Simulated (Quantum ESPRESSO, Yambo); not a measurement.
# Quasiparticle gap of MoSeS (2H monolayer (Janus)) in Yambo, part 3 of 3

Wanted: ground state, empty states, screening and self-energy for MoSeS (2H monolayer (Janus)).

Quantum ESPRESSO 7.5 and Yambo 5.3.0; PBE and many-body steps on it, plane waves. Known limits of the many-body steps: not at the basis limit; no spin-orbit coupling.

So far. Step 3 (Bands along the symmetry lines): The gap is 1.560 eV, as in the run before at this level. Step 4 (Empty states on the mesh, 6×6×1 mesh, 90 bands): On this mesh the gap is 1.560 eV.

## (6) Screening and self-energy, 6×6×1 mesh, 90 bands, screening to 108.8 eV

G0W0 replaces the xc potential by the self-energy, built once from these orbitals. Only a window of levels is corrected, while the sums run over the empty bands that the input names.

This step: G0W0 on PBE, plane waves, norm-conserving pseudopotentials.

The input, gw1.in:

```
HF_and_locXC
gw0
dyson
ppa
em1d
rim_cut
rim_w
RandQpts= 3000000
RandGvec= 100 RL
CUTGeo= "slab z"
RandGvecW= 9 RL
EXXRLvcs= 104 Ry
VXCRLvcs= 416 Ry
Chimod= "HARTREE"
% BndsRnXp
 1 | 90 |
%
NGsBlkXp= 8 Ry
% LongDrXp
 1 | 1 | 0 |
%
% GbndRnge
 1 | 90 |
%
DysSolver= "n"
ExtendOut
PPAPntXp= 27.21138 eV
% QPkrange
 1 | 1 | 21 | 24 |
 7 | 7 | 21 | 24 |
%
```

Command:

```sh
$ OMP_NUM_THREADS=2 mpirun -n 4 yambo -F gw1.in -J gw1 -C gw1 > gw1.log
```

Output:

```text
 Yambo, version 5.3.0

 [02] CORE Variables Setup
 =========================

  [... cell, symmetries and grids as in the set-up ...]

  [02.05] Energies & Occupations
  ==============================

  [X] === General ===
  [X] Electronic Temperature                        :  0.000000  0.000000 [eV K]
  [X] Bosonic    Temperature                        :  0.000000  0.000000 [eV K]
  [X] Finite Temperature mode                       : no
  [X] El. density                                   :  0.30025E+24 [cm-3]
  [X] Fermi Level                                   :  1.149715 [eV]

  [X] === Gaps and Widths ===
  [X] Conduction Band Min                           :  1.559724 [eV]
  [X] Valence Band Max                              :  0.000000 [eV]
  [X] Filled Bands                                  :  22
  [X] Empty Bands                                   :   23   90
  [X] Direct Gap                                    :  1.565663 [eV]
  [X] Direct Gap localized at k                     :   7
  [X] Indirect Gap                                  :  1.559724 [eV]
  [X] Indirect Gap between kpts                     :   1   7
  [X] Last valence band width                       :  0.883112 [eV]
  [X] 1st conduction band width                     :  1.241595 [eV]

 [03] Transferred momenta grid and indexing
 ==========================================

 IBZ Q-points                                      :   7
 BZ  Q-points                                      :   36

 K/Q-points units:
 rlu = crystal or reduced units; cc = cartesian coordinates; iku = interal k-units

 Q [1]          [rlu]:  0.000000  0.000000  0.000000
 Q [2]          [rlu]: -0.55873E-18  0.16667       0.0000
 Q [3]          [rlu]: -0.11175E-17  0.33333       0.0000
 Q [4]          [rlu]:  0.16762E-17 -0.50000       0.0000
 Q [5]          [rlu]:  0.166667  0.166667  0.000000
 Q [6]          [rlu]:  0.166667  0.333333  0.000000
 Q [7]          [rlu]:  0.333333  0.333333  0.000000

 [04] Coloumb potential Random Integration (RIM)
 ===============================================

 Performing RIM of v_slab

  [04.01] RIM initialization
  ==========================

  * Diagonal components only detected *

  8 x (sBL volume)        :  0.055738 [a.u.]
  sBZ random points       :  3000000
  Points outside the sBZ  :  24001124
  RL volume               :  0.250822 [a.u.]
  Integrated volume       :  0.250811 [a.u.]

  [04.02] RIM integrals
  =====================

  Gamma point sphere radius             :  0.046200 [a.u.]
  Points outside the sphere             :  2398760
  [Int_sBZ(q=0) 1/q^2]*(Vol_sBZ)^(-1/3) =:  7.607759
                                 should be <:  7.795600

  Summary of Coulomb integrals for non-metallic bands |Q|[au] RIM/Bare

  Q [1] 0.100000E-4 0.975904 * Q [2] 0.196760 1.061153
  Q [5] 0.340798 1.039458 * Q [3] 0.393519 1.032010
  Q [6] 0.520577 1.019573 * Q [4] 0.590279 1.015583
  Q [7] 0.681596 1.011505
  Non-periodic chartesian directions : none
  Optical renormalization            :  30.23562 [au]
  Polarizability dimension           : length

 [05] Coloumb potential CutOffslab
 =================================

 Cut directionsZ
 Slab Cutoff:Z
 Symmetry test passed : yes

 [06] Dipoles
 ============

  [06.01] Setup: observables and procedures
  =========================================

  [WARNING] [x,Vnl] slows the Dipoles computation. To neglect it rename the ns.kb_pp file

 [07] Dynamic Dielectric Matrix (PPA)
 ====================================

 [WR./gw1//ndb.pp]---------------------------------------------------------------
  Brillouin Zone Q/K grids (IBZ/BZ)                :    7   36    7   36
  RL vectors                                       :  21345 [WF]
  Coulomb cutoff potential                         : slab z
  Electronic Temperature                           :  0.000000 [K]
  Bosonic    Temperature                           :  0.000000 [K]
  PPA    diel. fun.  energies                      : Perdew, Burke & Ernzerhof(X)+Perdew, Burke & Ernzerhof(C)
  wavefunctions                                    : Perdew, Burke & Ernzerhof(X)+Perdew, Burke & Ernzerhof(C)
  Global Gauge                                     : length
  X matrix size                                    :   393
  X band range                                     :    1   90
  X e/h energy range                               : -1.000000 -1.000000 [eV]
  X Time ordering                                  : R
  X Hxc Kernel                                     : HARTREE
  X Drude frequency                                :  0.000000  0.000000
  X poles                                          :  100.0000 [o/o]
  RL vectors in the sum                            :  21345
  [r,Vnl] included                                 : yes
  Field direction                                  :  0.707107E-5  0.707107E-5   0.00000
  BZ energy Double Grid                            : no
  BZ energy DbGd points                            : 0
  BZ Q point size factor                           : -1.000000
  X Optical Averaged directions                    : none

 [08] Local Exchange-Correlation + Non-Local Fock
 ================================================

 [VXC] Plane waves :  141473
 [EXS] Plane waves :  17607

 QP @ state[ 1 ] K range:  1  1
 QP @ state[ 1 ] b range:  21  24
 QP @ state[ 2 ] K range:   7   7
 QP @ state[ 2 ] b range:  21  24

 [xc] Functional : Perdew, Burke & Ernzerhof(X)+Perdew, Burke & Ernzerhof(C)
 [xc] LIBXC used to calculate xc functional
  PP Number of Atomic Species                      :  3
  NLCC RL compoments                               :  141473
  PP Number of Atomic Species                      :  3
  NLCC RL compoments                               :  141473

 [xc] E_xc :  -35.40891 [Ha]
      E_xc :  -70.81782 [Ry]

  Local XC kind (lXC) : Perdew, Burke & Ernzerhof(X)+Perdew, Burke & Ernzerhof(C)
  Non-Local XC kind (nlXC) : Hartree-Fock

  Corrections @ K [1] :  [eV]
 <21|nlXC|21> = -18.02027  0.51451E-17 <21|lXC|21> = -16.63566  0.94408E-16
 <22|nlXC|22> = -16.25666  0.36051E-17 <22|lXC|22> = -15.27093  0.000000
 <23|nlXC|23> = -11.36141  0.41969E-17 <23|lXC|23> = -15.76191 -0.37763E-15
 <24|nlXC|24> = -11.36139 -0.89996E-18 <24|lXC|24> = -15.76191  0.37763E-15

  Corrections @ K [7] :  [eV]
 <21|nlXC|21> = -17.84281 -0.27939E-17 <21|lXC|21> = -14.94058 -0.47204E-16
 <22|nlXC|22> = -16.80335 -0.33721E-17 <22|lXC|22> = -16.37047  0.94408E-16
 <23|nlXC|23> = -13.43358  0.11363E-18 <23|lXC|23> = -17.55881 -0.56645E-15
 <24|nlXC|24> = -10.74399  0.48024E-18 <24|lXC|24> = -15.54066 -0.18882E-15

  [08.01] Hartree-Fock occupations report
  =======================================

  [Hartree-Fock] === General ===
  [Hartree-Fock] Electronic Temperature             :  0.000000  0.000000 [eV K]
  [Hartree-Fock] Bosonic    Temperature             :  0.000000  0.000000 [eV K]
  [Hartree-Fock] Finite Temperature mode            : no
  [Hartree-Fock] El. density                        :  0.30025E+24 [cm-3]
  [Hartree-Fock] Fermi Level                        :  1.149715 [eV]

  [Hartree-Fock] === Gaps and Widths ===
  [Hartree-Fock] Conduction Band Min                :  1.733087 [eV]
  [Hartree-Fock] Valence Band Max                   : -0.241155 [eV]
  [Hartree-Fock] Filled Bands                       :  22
  [Hartree-Fock] Empty Bands                        :   23   90
  [Hartree-Fock] Direct Gap                         :  2.322816 [eV]
  [Hartree-Fock] Direct Gap localized at k          :   5
  [Hartree-Fock] Indirect Gap                       :  1.974241 [eV]
  [Hartree-Fock] Indirect Gap between kpts          :   2   5
  [Hartree-Fock] Last valence band width            :  0.744577 [eV]
  [Hartree-Fock] 1st conduction band width          :  5.468731 [eV]

 [09] Dyson equation: Newton solver
 ==================================

  [09.01] RIM-W interpolation
  ===========================

  [WARNING] RIM-W works only for 2D semiconductors with slab cutoff
  Found compatible q grid: 2D
  q_min[ 1 ]:  0.16667      0.96313E-11   0.0000     [rlu]
   0.166667  0.083333  0.000000 [iku]
  q_min[ 2 ]:  0.55873E-18  0.16667       0.0000     [rlu]
  -0.59177E-11  0.16667       0.0000     [iku]
  G-vectors :   9
  G-vectors loaded:   63
  Number of interpolated frequencies:  2

  Evaluating coefficients q = 0
  Evaluating coefficients q = 0

  [09.02] RIM-W integrals
  =======================

  8 x (sBL volume)        :  0.055738 [a.u.]
  sBZ random points       :  3000000
  Points outside the sBZ  :  24001124
  RL volume               :  0.250822 [a.u.]
  Integrated volume       :  0.250811 [a.u.]

  [09.03] RIM integrals
  =====================

  Comparison between head Wc = W - v averages: < Wc > [au] RIM-W/RIM

   < -Wc [Q = 1] > 0.426337E-1 0.648316E-4 * < -Wc [Q = 2] > 0.005441 0.005233
   < -Wc [Q = 3] > 0.949362E-3 0.930549E-3 * < -Wc [Q = 4] > 0.320029E-3 0.316623E-3
   < -Wc [Q = 5] > 0.001383 0.001349 * < -Wc [Q = 6] > 0.452513E-3 0.447352E-3
   < -Wc [Q = 7] > 0.215458E-3 0.214013E-3

  Comparison between head Wc = W - v averages: < Wc > [au] RIM-W/RIM

   < -Wc [G = 1,G`=0] > 0.426337E-1 0.648316E-4 * < -Wc [G = 2,G`=0] >-0.002815 0.000000
   < -Wc [G = 3,G`=0] >-0.002815 0.000000 * < -Wc [G = 4,G`=0] > 0.221502E-4  0.00000
   < -Wc [G = 5,G`=0] > 0.221519E-4  0.00000 * < -Wc [G = 6,G`=0] > 0.175567E-3  0.00000
   < -Wc [G = 7,G`=0] > 0.175567E-3  0.00000 * < -Wc [G = 8,G`=0] >-0.338454E-4  0.00000
   < -Wc [G = 9,G`=0] >-0.338459E-4  0.00000

 [10] G0W0 (W PPA)
 =================

 [  GW  ] Bands range     :    1   90
 [GW/PPA] G damping       :  0.100000 [eV]

 QP @ state[ 1 ] K range:  1  1
 QP @ state[ 1 ] b range:  21  24
 QP @ state[ 2 ] K range:   7   7
 QP @ state[ 2 ] b range:  21  24

  Sc/G bands                                       :    1   90
  Sc/G damping                                     :  0.100000 ev
  Sc bands terminator                              : no
  Sx RL components                                 :  17607

  QP @ state[ 1 ] K range                          :  1  1
  QP @ state[ 1 ] b range                          :  21  24
  QP @ state[ 2 ] K range                          :   7   7
  QP @ state[ 2 ] b range                          :  21  24
  GF energies kind                                 : Perdew, Burke & Ernzerhof(X)+Perdew, Burke & Ernzerhof(C)
  GF WF`s kind                                     : Perdew, Burke & Ernzerhof(X)+Perdew, Burke & Ernzerhof(C)
  Xs energies kind                                 : Perdew, Burke & Ernzerhof(X)+Perdew, Burke & Ernzerhof(C)
  Xs WF`s kind                                     : Perdew, Burke & Ernzerhof(X)+Perdew, Burke & Ernzerhof(C)

 [14] Game Over & Game summary
```

Numbers from this step:

```yaml
g0w0_gap_on_the_points_computed: 2.430 eV
starting_gap_on_the_mesh: 1.560 eV
k_of_the_valence_top: 0.3333, 0.3333, 0
k_of_the_conduction_bottom: 0.3333, 0.3333, 0
least_direct_g0w0_gap_on_the_computed_points: 2.430 eV
z_at_the_valence_top: 0.7375
z_at_the_conduction_bottom: 0.7318
```

The gap on the mesh goes from 1.56 eV to 2.43 eV, a correction of +0.87 eV.

Limits: finite bands, cutoff and mesh; no spin-orbit coupling. v1 is the top filled band, c1 the lowest empty one. The levels before and after the correction (eV, zero at the valence-band top of each column):

|  | conduction bottom | valence top |
| --- | --- | --- |
| Kohn-Sham | 1.56 | 0.00 |
| G0W0 | 2.43 | 0.00 |

```
                        level  energy (eV)
Kohn-Sham  (0.333 0.333 0) v2       -2.089
Kohn-Sham  (0.333 0.333 0) v1       -0.006
Kohn-Sham  (0.333 0.333 0) c1        1.560
Kohn-Sham  (0.333 0.333 0) c2        2.838
     G0W0  (0.333 0.333 0) v2       -2.567
     G0W0  (0.333 0.333 0) v1        0.000
     G0W0  (0.333 0.333 0) c1        2.430
     G0W0  (0.333 0.333 0) c2        3.621
```

## (7) Where the time went

Times are wall times on the hardware named with each run, good to a factor of about two.

```csv
step,time,memory (GiB)
ground state,31 s,1.4
bands along the symmetry lines,10 s,1.1
empty states on the mesh,16 s,1.1
```

## (8) What came out

| Item | Value |
| --- | --- |
| PBE gap | 1.56 eV, indirect (only 6 meV under the direct gap) |
| G0W0 gap on the mesh | 2.43 eV |
| GW settings | 6×6×1 mesh, 90 bands, screening to 108.8 eV, Godby-Needs plasmon pole |
| known limits | not at the basis limit; no spin-orbit coupling |

**Reading.** G0W0 moves the gap on the mesh from 1.56 eV to 2.43 eV (+0.87 eV), with Z of 0.74 and 0.73 at the edges. Only 2 of the mesh's irreducible points were corrected, so a valley elsewhere could overtake. The dearest step here is «screening and self-energy». Against experiment, by G0W0@PBE: the direct gap of 2.43 eV lies +0.68 eV from the measured 1.755 eV (exciton, 77 K, on SiO2/Si, 2021). An exciton line or allowed optical edge lies below the quasiparticle gap by the binding energy; a forbidden edge can push the onset above it. The computed sheet is free-standing; a substrate or cover screens it further and lowers both gap and binding, while the exciton line moves little. The calculation has static nuclei and no excitons; a measured gap holds zero-point and thermal motion, which mostly lowers it. Bands and cutoff are finite, so the gap is not at the basis limit. The miss can reach some tenths of an eV and take either sign; the mesh is an error of its own. In the G0W0 run levels were corrected at 2 k points alone, so a gap called «on the mesh» is the least over those, and an edge elsewhere would be missed. The many-body steps are scalar-relativistic: spin-orbit coupling is not in them.

[Paths, hosts, dates, memory and timing lines, banners, echoed tables and standing remarks are left out of the program output.]

[Logs are printed without paths, hosts, clocks, repeated set-up lines and the standing remarks that a program may print on its own settings, such as how far it seeks lower states.]

[Runs of the session that timed out or met a known fault of the program may be left out.]

[Hosts, paths, dates, database ids (printed as entryN), source tags and the programs' standing remarks are cut or masked in the printed files.]
